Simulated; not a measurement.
## What other settings do to the phonons of (GaN)2(ZnO)2 [0001] superlattice, started as wurtzite

Wanted: the effect of changed and faulty phonon settings on (GaN)2(ZnO)2 [0001] superlattice, started as wurtzite.

Method: DFT PBEsol, scalar-relativistic, plane waves, PAW.

The structure was built from a prototype and need not be the compound's stable phase.

**1. Starting point**

It takes space group P3m1 (No. 156, trigonal). The conventional cell has a = 3.255 Å, b = 3.255 Å, c = 10.291 Å, α = 90.00°, β = 90.00°, γ = 120.00°. Nearest to Ga lie 1 N at 1.88 Å and 3 O at 1.98 Å. Nearest to Ga lie 4 N at 1.89 to 2.02 Å. N has 4 Ga at 1.88 to 2.02 Å nearest. Nearest to N lie 1 Ga at 1.89 Å and 3 Zn at 1.94 Å. Nearest to O lie 4 Zn at 1.89 to 2.20 Å. Nearest to O lie 3 Ga at 1.98 Å and 1 Zn at 2.25 Å. Farther neighbours and most contacts between anions are not listed.

**2. Linear response at the zone centre**

The cell comes from relaxations at this level that are not shown. The zone centre is the only wavevector solved here; it holds the modes that light can see, as far as symmetry allows. No field response is asked, since the mesh shows no gap.

File input.yaml:

```yaml
crystal:
  lattice:
    - [3.2554976055, 0.0, 0.0]
    - [-1.6277488028, 2.8193436283, 0.0]
    - [0.0, 0.0, 10.2909310136]
  atoms:
    - { symbol: Ga, position: [0.3333333333, 0.6666666667, 0.004228909] }
    - { symbol: Ga, position: [0.6666666667, 0.3333333333, 0.2582298277] }
    - { symbol: "N", position: [0.3333333333, 0.6666666667, 0.1873855569] }
    - { symbol: "N", position: [0.6666666667, 0.3333333333, 0.4415166303] }
    - { symbol: O, position: [0.3333333333, 0.6666666667, 0.7020428327] }
    - { symbol: O, position: [0.6666666667, 0.3333333333, 0.943810641] }
    - { symbol: Zn, position: [0.3333333333, 0.6666666667, 0.4878445386] }
    - { symbol: Zn, position: [0.6666666667, 0.3333333333, 0.7249410639] }
kpoints:
  mp_grid: { grid: [12, 12, 4] }
hamiltonian:
  xc: pbesol
scf:
  occupations: { method: methfessel_paxton, width: 0.2 }
output:
  eigenvalues: true
phonons:
  method: dfpt
```

On the command line:

```bash
$ dft run input.yaml --threads 4 --pin off --max-ram 14336MiB --backend cpu --events-out ev --progress --plain --runs-dir out
```

Numbers of over 12 decimals in the logs are rounded to 6 here.

The program printed:

```text
Engine: dft, aarch64-unknown-linux-gnu
Pseudopotentials: kind: paw
Pseudopotential: Ga, paw, valence charge 13, recommended cutoff 420 eV (normal), Ga.paw
Pseudopotential: N, paw, valence charge 5, recommended cutoff 420 eV (normal), N.paw
Pseudopotential: O, paw, valence charge 6, recommended cutoff 420 eV (normal), O.paw
Pseudopotential: Zn, paw, valence charge 12, recommended cutoff 420 eV (normal), Zn.paw
Functional definition: PBEsol
  exchange = pbesol_x
  correlation = pbesol_c
Crystal: 8 atoms, lattice volume = 94.454 Å³
Basis set: ecut = 420 eV, 1883 PW (Γ), exchange–correlation on 48×48×144 points (8 copies of the dense FFT grid, shifted against one another)
Bands: 44, of which v1, the nominal top of the filled ones, is band 36 counted from 1 (35 counted from 0)
Symmetry: 6 space group operations
k-points: 164 of 576 (irreducible under 2 space group operations, time reversal used)
Non-local potential: Ga, projectors of the file, l = 0: 2, l = 1: 2, l = 2: 3, l = 3: 1
Non-local potential: N, projectors of the file, l = 0: 2, l = 1: 2, l = 2: 1
Non-local potential: O, projectors of the file, l = 0: 2, l = 1: 2, l = 2: 1
Non-local potential: Zn, projectors of the file, l = 0: 2, l = 1: 2, l = 2: 3, l = 3: 1
PAW form: soft (Blöchl's): semilocal exchange-correlation on the pseudo side does not see the compensation charge
PAW frozen core: Ga, regenerated for the run's functional, and the local potential with it (the file was generated under x = pbe(κ = 0.804, μ = 0.219515), c = pbe(β = 0.066725))
PAW frozen core: N, regenerated for the run's functional, and the local potential with it (the file was generated under x = pbe(κ = 0.804, μ = 0.219515), c = pbe(β = 0.066725))
PAW frozen core: O, regenerated for the run's functional, and the local potential with it (the file was generated under x = pbe(κ = 0.804, μ = 0.219515), c = pbe(β = 0.066725))
PAW frozen core: Zn, regenerated for the run's functional, and the local potential with it (the file was generated under x = pbe(κ = 0.804, μ = 0.219515), c = pbe(β = 0.066725))
PAW one-centre angular grid: Ga, 590 points (default); XC on 64 Gauss nodes
PAW one-centre angular grid: N, 110 points (default); XC on 64 Gauss nodes
PAW one-centre angular grid: O, 110 points (default); XC on 64 Gauss nodes
PAW one-centre angular grid: Zn, 590 points (default); XC on 64 Gauss nodes
Initial density: superposition of atomic densities (neutral atoms: chi_scale 0, normalization atom), corrected by the library's trained network
Initial wavefunctions: pseudopotential atomic-orbital guess
Functional: x = pbesol(κ = 0.804, μ = 0.123457), c = pbesol(β = 0.046)
SCF iter   1: F=—  HF=-15928.559852 eV  |F-HF|=—  |Δ(HF+E_count)|=         —  Δρ=1.45e-2  dr2=2.58e-1  ethr=1.77e-3  ⟨swp⟩=5.6  Hψ=25850  notcnv=0
preconditioner: auto → LDOS  [metal: Δε(μ)=0.053 eV  Ē_g=14.318 eV  σ=0.200 eV  W_gap=0.22  n_scr=38 (ndim 8)  ℏωp=32.4 eV  f_vac=0.022  D(μ)=1.15/eV (n_scr^D=4)  β→1.0]
SCF iter   2: F=—  HF=-15928.568023 eV  |F-HF|=—  |Δ(HF+E_count)|=   8.17e-3  S|Δr|=    0.00e0  Δρ=1.67e-2  dr2=2.07e-1  ethr=3.59e-4  ⟨swp⟩=2.0  Hψ=15373  notcnv=0  defer=357
SCF iter   3: F=—  HF=-15928.506576 eV  |F-HF|=—  |Δ(HF+E_count)|=   6.14e-2  S|Δr|=    0.00e0  Δρ=2.03e-3  dr2=3.49e-3  ethr=2.88e-4  ⟨swp⟩=2.0  Hψ=12962  notcnv=0  defer=357
SCF iter   4: F=—  HF=-15928.506041 eV  |F-HF|=—  |Δ(HF+E_count)|=   5.34e-4  S|Δr|=    0.00e0  Δρ=9.80e-4  dr2=6.70e-4  ethr=4.85e-6  ⟨swp⟩=2.0  Hψ=12759  notcnv=0  defer=357
SCF iter   5: F=—  HF=-15928.505877 eV  |F-HF|=—  |Δ(HF+E_count)|=   1.64e-4  S|Δr|=    0.00e0  Δρ=3.49e-4  dr2=1.12e-4  ethr=9.31e-7  ⟨swp⟩=2.0  Hψ=9693  notcnv=0  defer=357
SCF iter   6: F=—  HF=-15928.505862 eV  |F-HF|=—  |Δ(HF+E_count)|=   1.58e-5  S|Δr|=    0.00e0  Δρ=2.00e-4  dr2=2.81e-5  ethr=1.55e-7  ⟨swp⟩=2.1  Hψ=9698  notcnv=0  defer=357
SCF iter   7: F=—  HF=-15928.505854 eV  |F-HF|=—  |Δ(HF+E_count)|=   7.05e-6  S|Δr|=    0.00e0  Δρ=4.67e-5  dr2=1.51e-6  ethr=3.90e-8  ⟨swp⟩=2.0  Hψ=9824  notcnv=0  defer=357
SCF iter   8: F=—  HF=-15928.505854 eV  |F-HF|=—  |Δ(HF+E_count)|=   8.95e-7  S|Δr|=    0.00e0  Δρ=2.19e-5  dr2=3.42e-7  ethr=2.10e-9  ⟨swp⟩=2.0  Hψ=10831  notcnv=0  defer=40
SCF iter   9: F=—  HF=-15928.505853 eV  |F-HF|=—  |Δ(HF+E_count)|=   7.69e-8  S|Δr|=    0.00e0  Δρ=7.18e-6  dr2=4.53e-8  ethr=4.75e-10  ⟨swp⟩=2.0  Hψ=10188  notcnv=0  defer=40
SCF iter  10: F=—  HF=-15928.505853 eV  |F-HF|=—  |Δ(HF+E_count)|=  6.17e-10  S|Δr|=    0.00e0  Δρ=3.14e-6  dr2=1.22e-8  ethr=6.29e-11  ⟨swp⟩=2.0  Hψ=10194  notcnv=0  defer=40
SCF iter  11: F=—  HF=-15928.505853 eV  |F-HF|=—  |Δ(HF+E_count)|=  3.71e-10  S|Δr|=    0.00e0  Δρ=1.02e-6  dr2=1.91e-9  ethr=1.69e-11  ⟨swp⟩=2.0  Hψ=10175  notcnv=0  defer=40
SCF iter  12: F=—  HF=-15928.505853 eV  |F-HF|=—  |Δ(HF+E_count)|=  1.35e-10  S|Δr|=    0.00e0  Δρ=2.75e-7  dr2=5.02e-11  ethr=2.66e-12  ⟨swp⟩=2.5  Hψ=10896  notcnv=0  defer=40
SCF iter  13: F=-15928.505853 eV  HF=-15928.505853 eV  |F-HF|=1.09e-11  |Δ(HF+E_count)|=  1.82e-11  S|Δr|=    0.00e0  Δρ=9.31e-8  dr2=8.87e-12  ethr=1.00e-12  ⟨swp⟩=10.3  Hψ=36508  notcnv=0
SCF 1 converged in 13 iterations: F = -15928.505853 eV  dr2 = 8.87e-12
  greatest PAW one-centre occupation: 0.996 electrons in one spin orbital (limit 2), on the Ga atom at site 0 (counted from 0), in its partial waves of l = 2
DFPT response loops at Γ: preconditioner auto → Kerker (q_TF=auto, 2.608 Å⁻¹) (partly filled bands, converged f_vac=0.020); β = 1.00, the filter's whole step (`scf.mixing.beta` (0.50) is not read by the response loops under this deck's `scf.mixing.preconditioner`; to damp them name `kerker` or `kerker_dos`, under which they read `scf.mixing.beta`, and type it under 1.00, their step now; both keys bind the ground state too); Broyden in place of MSR1
SCF converged after 13 iterations
Stability not checked: this state was not tested for a lower state beside it, because cold or Methfessel-Paxton smearing, or corrected tetrahedra, fill the levels in a way that the test cannot read (fill_not_monotonic; see scf.lower_state_search)
Free energy (F): -15928.505853 eV
Harris-Foulkes:  -15928.505853 eV  (|F-HF|=1.09e-11)
Internal energy: -15928.499130 eV  (E = F + TS)
E sigma→0 (E₀):  -15928.504173 eV
Entropy (-TS):   -0.006723 eV (-0.840 meV/atom)
Fermi energy:    9.873950 eV
--- Per-component energies (eV) ---
  E_band       = 24.740562
  E_kinetic    = 1101.571632
  E_local      = -7968.814930  (includes V_loc(G=0)·N_el)
  E_nonlocal   = 2284.582955
  E_hartree    = 3454.159396
  E_xc         = -670.422474
  E_vxc        = -557.180682  (∫ρ·V_xc dr)
  E_paw        = -8041.875131  (= ΣΔE_a)
  E_vpaw       = -1743.741471  (= ΣTr[D̂ρ^β])
  E_aug_tail   = 0.004291  (compensation charges beyond the density's cutoff)
  E_ewald      = -6091.152307
  E_core_change = 3.447439  (= ΣΔE_core)
  E_smearing   = -0.006723  (= −TS)
  E_closure    = 0.000000  (closes the sum)
  Σ components = -15928.505853   (vs F -15928.505853, Δ=0.00e0)
--- Band table (eV; the first three rows and the last of 164) ---
  k-point 0: bands = [... 32 lower, 7.9613, 7.9613, 8.4492, 10.1906, 10.1906, 11.1326, 11.8661, 13.6906, ... 4 higher]
  k-point 1: bands = [... 32 lower, 7.9627, 7.9627, 8.9293, 10.1906, 10.1906, 10.9445, 11.8731, 13.7570, ... 4 higher]
  k-point 2: bands = [... 32 lower, 7.9639, 7.9639, 9.2878, 10.1906, 10.1906, 10.7201, 11.8778, 13.8201, ... 4 higher]
  k-point 163: bands = [... 32 lower, 5.8371, 7.1451, 7.3146, 7.8093, 12.4577, 13.3612, 14.3859, 14.9734, ... 4 higher]
--- Phonons (Γ-DFPT): 16 representative perturbations + reference, on 164 of 576 k-points (Σ response iterations 67) ---
  k mesh reduced under 2 symmetry operations, with k and −k counted as one. Each operation leaves every solved perturbation unchanged. A smaller set is not used because it would not reduce the number of displacements times k-points to solve
  ASR residual: 5.603e-5 → 0.000e0 eV/Å²; symmetrization residual: 3.993e-5 eV/Å²
  ASR residual per site (eV/Å²): 2.21e-5 3.14e-5 2.00e-5 1.69e-5 5.60e-5 3.19e-5 1.61e-5 6.18e-6
  Γ frequencies (cm⁻¹): 0.00 0.00 0.00 74.58 74.58 82.98 82.98 113.84 115.07 115.07 176.79 215.28 267.40 394.84 394.84 429.61 438.83 438.83 512.03 512.03 526.15 526.15 619.68 686.48
  non-analytic LO–TO correction: not included (Born effective charges unavailable; polar crystals: no LO–TO splitting at Γ)
```

Elapsed: 5.7 min, on 4 threads of Arm Neoverse V2, shared host; peak memory 2.6 GiB.

This step gave:

```yaml
volume_per_atom: 11.81 Å³
gap_on_the_k_mesh: 0 eV
sum_rule_residual_before_enforcement: 5.60e-5 eV/Å²
point_group: 3m
highest_optical_mode_at_the_zone_centre_no_lo_to_term: 686.5 cm⁻¹
lowest_optical_zone_centre_mode: 74.58 cm⁻¹
```

Patterns of degenerate modes are one choice out of their space. Modes at Γ, with each element's share of the kinetic energy:

| mode | frequency (cm⁻¹) | symmetry | Ga % | N % | O % | Zn % |
| --- | --- | --- | --- | --- | --- | --- |
| 1 | 0.0 | acoustic | 42 | 8 | 10 | 40 |
| 2 | 0.0 | acoustic | 42 | 8 | 10 | 40 |
| 3 | 0.0 | acoustic | 42 | 8 | 10 | 40 |
| 4 | 74.6 | E | 23 | 3 | 14 | 60 |
| 5 | 74.6 | E | 23 | 3 | 14 | 60 |
| 6 | 83.0 | E | 37 | 8 | 7 | 47 |
| 7 | 83.0 | E | 37 | 8 | 7 | 47 |
| 8 | 113.8 | A1 | 17 | 4 | 2 | 76 |
| 9 | 115.1 | E | 68 | 9 | 4 | 20 |
| 10 | 115.1 | E | 68 | 9 | 4 | 20 |
| 11 | 176.8 | A1 | 23 | 2 | 8 | 67 |
| 12 | 215.3 | A1 | 10 | 1 | 88 | 1 |
| 13 | 267.4 | A1 | 73 | 5 | 7 | 15 |
| 14 | 394.8 | E | 17 | 1 | 82 | 0 |
| 15 | 394.8 | E | 17 | 1 | 82 | 0 |
| 16 | 429.6 | A1 | 16 | 3 | 81 | 0 |
| 17 | 438.8 | E | 13 | 85 | 2 | 0 |
| 18 | 438.8 | E | 13 | 85 | 2 | 0 |
| 19 | 512.0 | E | 0 | 81 | 4 | 15 |
| 20 | 512.0 | E | 0 | 81 | 4 | 15 |
| 21 | 526.1 | E | 0 | 4 | 78 | 18 |
| 22 | 526.1 | E | 0 | 4 | 78 | 18 |
| 23 | 619.7 | A1 | 13 | 83 | 4 | 0 |
| 24 | 686.5 | A1 | 6 | 93 | 0 | 0 |

Displacements in mode 5 (74.6 cm⁻¹), the largest set to 1:
```
Ga1 -0.32 -0.02  0.00
Ga2 -0.52 -0.02  0.00
N3  -0.49 -0.02  0.00
N4  -0.15 -0.01  0.00
O5   0.94  0.04  0.00
O6  -0.26 -0.01  0.00
Zn7 -0.13 -0.01  0.00
Zn8  1.00  0.05  0.00
```

Displacements in mode 16 (429.6 cm⁻¹), the largest set to 1:
```
Ga1  0.00  0.00 -0.23
Ga2  0.00  0.00  0.01
N3   0.00  0.00 -0.01
N4   0.00  0.00  0.21
O5   0.00  0.00 -0.39
O6   0.00  0.00  1.00
Zn7  0.00  0.00  0.03
Zn8  0.00  0.00  0.01
```

Before it was imposed, the acoustic sum rule was missed by 5.6e-5 eV/Å². Small misses are needed for a sound result but don't prove that mesh and cutoff are converged. The lowest optical mode is real, 74.6 cm⁻¹.

**3. Test: one atom moved**

The change under test: one atom moved. Away from rest the second derivatives are not those of a minimum. Against the base run the input also has a cap on SCF iterations.

Edit input.yaml of step 2 so:

```diff
@@ -6,3 +6,3 @@
   atoms:
-    - { symbol: Ga, position: [0.3333333333, 0.6666666667, 0.004228909] }
+    - { symbol: Ga, position: [0.3579071496, 0.6666666667, 0.004228909] }
     - { symbol: Ga, position: [0.6666666667, 0.3333333333, 0.2582298277] }
@@ -20,2 +20,3 @@
   occupations: { method: methfessel_paxton, width: 0.2 }
+  max_iter: 100
 output:
```

The program printed:

```text
Engine: dft, aarch64-unknown-linux-gnu
Pseudopotentials: kind: paw
Pseudopotential: Ga, paw, valence charge 13, recommended cutoff 420 eV (normal), Ga.paw
Pseudopotential: N, paw, valence charge 5, recommended cutoff 420 eV (normal), N.paw
Pseudopotential: O, paw, valence charge 6, recommended cutoff 420 eV (normal), O.paw
Pseudopotential: Zn, paw, valence charge 12, recommended cutoff 420 eV (normal), Zn.paw
Functional definition: PBEsol
  exchange = pbesol_x
  correlation = pbesol_c
Crystal: 8 atoms, lattice volume = 94.454 Å³
Basis set: ecut = 420 eV, 1883 PW (Γ), exchange–correlation on 48×48×144 points (8 copies of the dense FFT grid, shifted against one another)
Bands: 44, of which v1, the nominal top of the filled ones, is band 36 counted from 1 (35 counted from 0)
Symmetry: 1 space group operations
k-points: 292 of 576 (time reversal used)
Non-local potential: Ga, projectors of the file, l = 0: 2, l = 1: 2, l = 2: 3, l = 3: 1
Non-local potential: N, projectors of the file, l = 0: 2, l = 1: 2, l = 2: 1
Non-local potential: O, projectors of the file, l = 0: 2, l = 1: 2, l = 2: 1
Non-local potential: Zn, projectors of the file, l = 0: 2, l = 1: 2, l = 2: 3, l = 3: 1
PAW form: soft (Blöchl's): semilocal exchange-correlation on the pseudo side does not see the compensation charge
PAW frozen core: Ga, regenerated for the run's functional, and the local potential with it (the file was generated under x = pbe(κ = 0.804, μ = 0.219515), c = pbe(β = 0.066725))
PAW frozen core: N, regenerated for the run's functional, and the local potential with it (the file was generated under x = pbe(κ = 0.804, μ = 0.219515), c = pbe(β = 0.066725))
PAW frozen core: O, regenerated for the run's functional, and the local potential with it (the file was generated under x = pbe(κ = 0.804, μ = 0.219515), c = pbe(β = 0.066725))
PAW frozen core: Zn, regenerated for the run's functional, and the local potential with it (the file was generated under x = pbe(κ = 0.804, μ = 0.219515), c = pbe(β = 0.066725))
PAW one-centre angular grid: Ga, 590 points (default); XC on 64 Gauss nodes
PAW one-centre angular grid: N, 110 points (default); XC on 64 Gauss nodes
PAW one-centre angular grid: O, 110 points (default); XC on 64 Gauss nodes
PAW one-centre angular grid: Zn, 590 points (default); XC on 64 Gauss nodes
Initial density: superposition of atomic densities (neutral atoms: chi_scale 0, normalization atom), corrected by the library's trained network
Initial wavefunctions: pseudopotential atomic-orbital guess
Functional: x = pbesol(κ = 0.804, μ = 0.123457), c = pbesol(β = 0.046)
SCF iter   1: F=—  HF=-15928.535049 eV  |F-HF|=—  |Δ(HF+E_count)|=         —  Δρ=1.45e-2  dr2=2.65e-1  ethr=1.77e-3  ⟨swp⟩=5.7  Hψ=46048  notcnv=0
preconditioner: auto → LDOS  [metal: Δε(μ)=0.047 eV  Ē_g=14.316 eV  σ=0.200 eV  W_gap=0.20  n_scr=38 (ndim 8)  ℏωp=32.4 eV  f_vac=0.021  D(μ)=1.12/eV (n_scr^D=4)  β→1.0]
SCF iter   2: F=—  HF=-15928.543837 eV  |F-HF|=—  |Δ(HF+E_count)|=   8.79e-3  S|Δr|=    0.00e0  Δρ=1.68e-2  dr2=2.13e-1  ethr=3.68e-4  ⟨swp⟩=2.0  Hψ=27337  notcnv=0  defer=685
SCF iter   3: F=—  HF=-15928.481317 eV  |F-HF|=—  |Δ(HF+E_count)|=   6.25e-2  S|Δr|=    0.00e0  Δρ=2.12e-3  dr2=3.72e-3  ethr=2.96e-4  ⟨swp⟩=2.0  Hψ=23083  notcnv=0  defer=685
SCF iter   4: F=—  HF=-15928.480713 eV  |F-HF|=—  |Δ(HF+E_count)|=   6.04e-4  S|Δr|=    0.00e0  Δρ=9.85e-4  dr2=6.91e-4  ethr=5.17e-6  ⟨swp⟩=2.0  Hψ=22671  notcnv=0  defer=685
SCF iter   5: F=—  HF=-15928.480546 eV  |F-HF|=—  |Δ(HF+E_count)|=   1.68e-4  S|Δr|=    0.00e0  Δρ=3.45e-4  dr2=1.08e-4  ethr=9.60e-7  ⟨swp⟩=2.0  Hψ=17224  notcnv=0  defer=685
SCF iter   6: F=—  HF=-15928.480531 eV  |F-HF|=—  |Δ(HF+E_count)|=   1.51e-5  S|Δr|=    0.00e0  Δρ=2.01e-4  dr2=2.83e-5  ethr=1.49e-7  ⟨swp⟩=2.2  Hψ=17449  notcnv=0  defer=682
SCF iter   7: F=—  HF=-15928.480523 eV  |F-HF|=—  |Δ(HF+E_count)|=   7.22e-6  S|Δr|=    0.00e0  Δρ=5.03e-5  dr2=1.68e-6  ethr=3.93e-8  ⟨swp⟩=2.0  Hψ=18190  notcnv=0  defer=682
SCF iter   8: F=—  HF=-15928.480524 eV  |F-HF|=—  |Δ(HF+E_count)|=   4.61e-7  S|Δr|=    0.00e0  Δρ=2.57e-5  dr2=4.07e-7  ethr=2.33e-9  ⟨swp⟩=2.0  Hψ=19111  notcnv=0  defer=82
SCF iter   9: F=—  HF=-15928.480524 eV  |F-HF|=—  |Δ(HF+E_count)|=   1.27e-7  S|Δr|=    0.00e0  Δρ=7.31e-6  dr2=4.09e-8  ethr=5.65e-10  ⟨swp⟩=2.0  Hψ=18020  notcnv=0  defer=82
SCF iter  10: F=—  HF=-15928.480524 eV  |F-HF|=—  |Δ(HF+E_count)|=   4.78e-9  S|Δr|=    0.00e0  Δρ=2.73e-6  dr2=8.70e-9  ethr=5.68e-11  ⟨swp⟩=2.0  Hψ=18407  notcnv=0  defer=82
SCF iter  11: F=—  HF=-15928.480524 eV  |F-HF|=—  |Δ(HF+E_count)|=   2.07e-9  S|Δr|=    0.00e0  Δρ=9.24e-7  dr2=1.66e-9  ethr=1.21e-11  ⟨swp⟩=2.0  Hψ=18076  notcnv=0  defer=82
SCF iter  12: F=—  HF=-15928.480524 eV  |F-HF|=—  |Δ(HF+E_count)|=  1.67e-10  S|Δr|=    0.00e0  Δρ=2.49e-7  dr2=5.21e-11  ethr=2.30e-12  ⟨swp⟩=2.7  Hψ=21016  notcnv=0  defer=82
SCF iter  13: F=-15928.480524 eV  HF=-15928.480524 eV  |F-HF|=1.82e-12  |Δ(HF+E_count)|=  1.46e-11  S|Δr|=    0.00e0  Δρ=8.98e-8  dr2=9.61e-12  ethr=1.00e-12  ⟨swp⟩=10.2  Hψ=65323  notcnv=0
SCF 1 converged in 13 iterations: F = -15928.480524 eV  dr2 = 9.61e-12
[...]
DFPT response loops at Γ: preconditioner auto → Kerker (q_TF=auto, 2.608 Å⁻¹) (partly filled bands, converged f_vac=0.020); β = 1.00, the filter's whole step (`scf.mixing.beta` (0.50) is not read by the response loops under this deck's `scf.mixing.preconditioner`; to damp them name `kerker` or `kerker_dos`, under which they read `scf.mixing.beta`, and type it under 1.00, their step now; both keys bind the ground state too); Broyden in place of MSR1
```

Elapsed: 10 min, on 4 threads; peak memory 4.3 GiB.

The run was cut off at the time limit after its SCF cycle had converged; no result of it is taken.

The program's message: “Warning: RAYON”

The fault put into the input: an atom off its rest position.

**4. Summary of results**

```
highest optical mode at the zone centre (no LO-TO term), base : 686 cm⁻¹
lowest optical zone-centre mode, base                         : 74.6 cm⁻¹
```

What this shows: With one atom moved the run was stopped at its time limit after 628 s, which says nothing on the setting. With no gap, or one that is small against the smearing, the frequencies hang on the k mesh and the smearing, most of all near Kohn anomalies. A semilocal functional can close a gap that the real compound would have, so the metallic treatment may be an artefact of the level. The starting cell was built on a prototype and not taken from a measurement, so the phase need not exist. These are harmonic frequencies at zero temperature: anharmonic shifts, linewidths and thermal expansion are left out.

[Logs are printed without paths, hosts, clocks, repeated set-up lines and the standing remarks that a program may print on its own settings, such as how far it seeks lower states.]

[Hosts, paths, dates, database ids (printed as entryN), source tags and the programs' standing remarks are cut or masked in the printed files.]
